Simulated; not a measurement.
# Calculated records

```cif
data_rerh
_symmetry_space_group_name_H-M 'P 1'
_symmetry_Int_Tables_number 1
_cell_length_a 2.6466
_cell_length_b 2.6466
_cell_length_c 36.9636
_cell_angle_alpha 90.000
_cell_angle_beta 90.000
_cell_angle_gamma 120.000
_cell_volume 224.22
loop_
_atom_site_label
_atom_site_type_symbol
_atom_site_fract_x
_atom_site_fract_y
_atom_site_fract_z
_atom_site_occupancy
Re1 Re 0.00000 0.00000 0.14977 1
Rh2 Rh 0.33333 0.66667 0.20673 1
Rh3 Rh 0.66667 0.33333 0.26893 1
Re4 Re 0.00000 0.00000 0.32588 1
_calc_subject 'Electron–phonon scattering in Re-Rh-Rh-Re stack of (111) layers'
_calc_method 'DFT LDA, scalar-relativistic, plane waves, PAW; PAW set soft_1'
_calc_program 'unnamed code'
_calc_settings_of_one_run 'cutoff 420 eV, 12×12×1 k-mesh, Methfessel-Paxton occupations, smearing width 0.2 eV, 24×24×1 scattering mesh, 3×3×1 q-mesh, PAW set soft 1'
_calc_cost '10 runs, 83 min in all on 4 threads of Arm Neoverse N1, shared host (the runs of this entry)'
_calc_notes 'Values taken over the cell’s volume include its vacuum. The program’s warnings: symmetry narrowed by fft grid. No spin–orbit coupling, which matters for Re. The structure is a hand-built model. In the run quoted no mode is imaginary at the wavevectors of the 3×3×1 mesh; wavevectors off that mesh are interpolated. Only scattering by harmonic phonons counts; impurities, grain boundaries and thermal expansion are left out. The structure was built by hand as an ordered model, and its stability against other phases was not tested.'
_calc_run 'LDA, q 3×3×1, k 12×12×1, scattering 24×24×1'
_calc_coupling_constant_lambda '0.555'
_calc_log_mean_phonon_energy_omega_log '17.8 meV'
_calc_states_at_the_fermi_level '1.93 states/eV/spin/cell'
_calc_sheet_resistance_at_300_k '82.2 Ω per square'
_calc_change_between_its_two_finest_scattering_meshes 'λ 3 %, resistivity at 300 K 3 %'
_calc_time_of_that_run '28 min'
```

[Logs are printed without paths, hosts, clocks, repeated set-up lines and the standing remarks that a program may print on its own settings, such as how far it seeks lower states.]

[Hosts, paths, dates, database ids (printed as entryN), source tags and the programs' standing remarks are cut or masked in the printed files.]
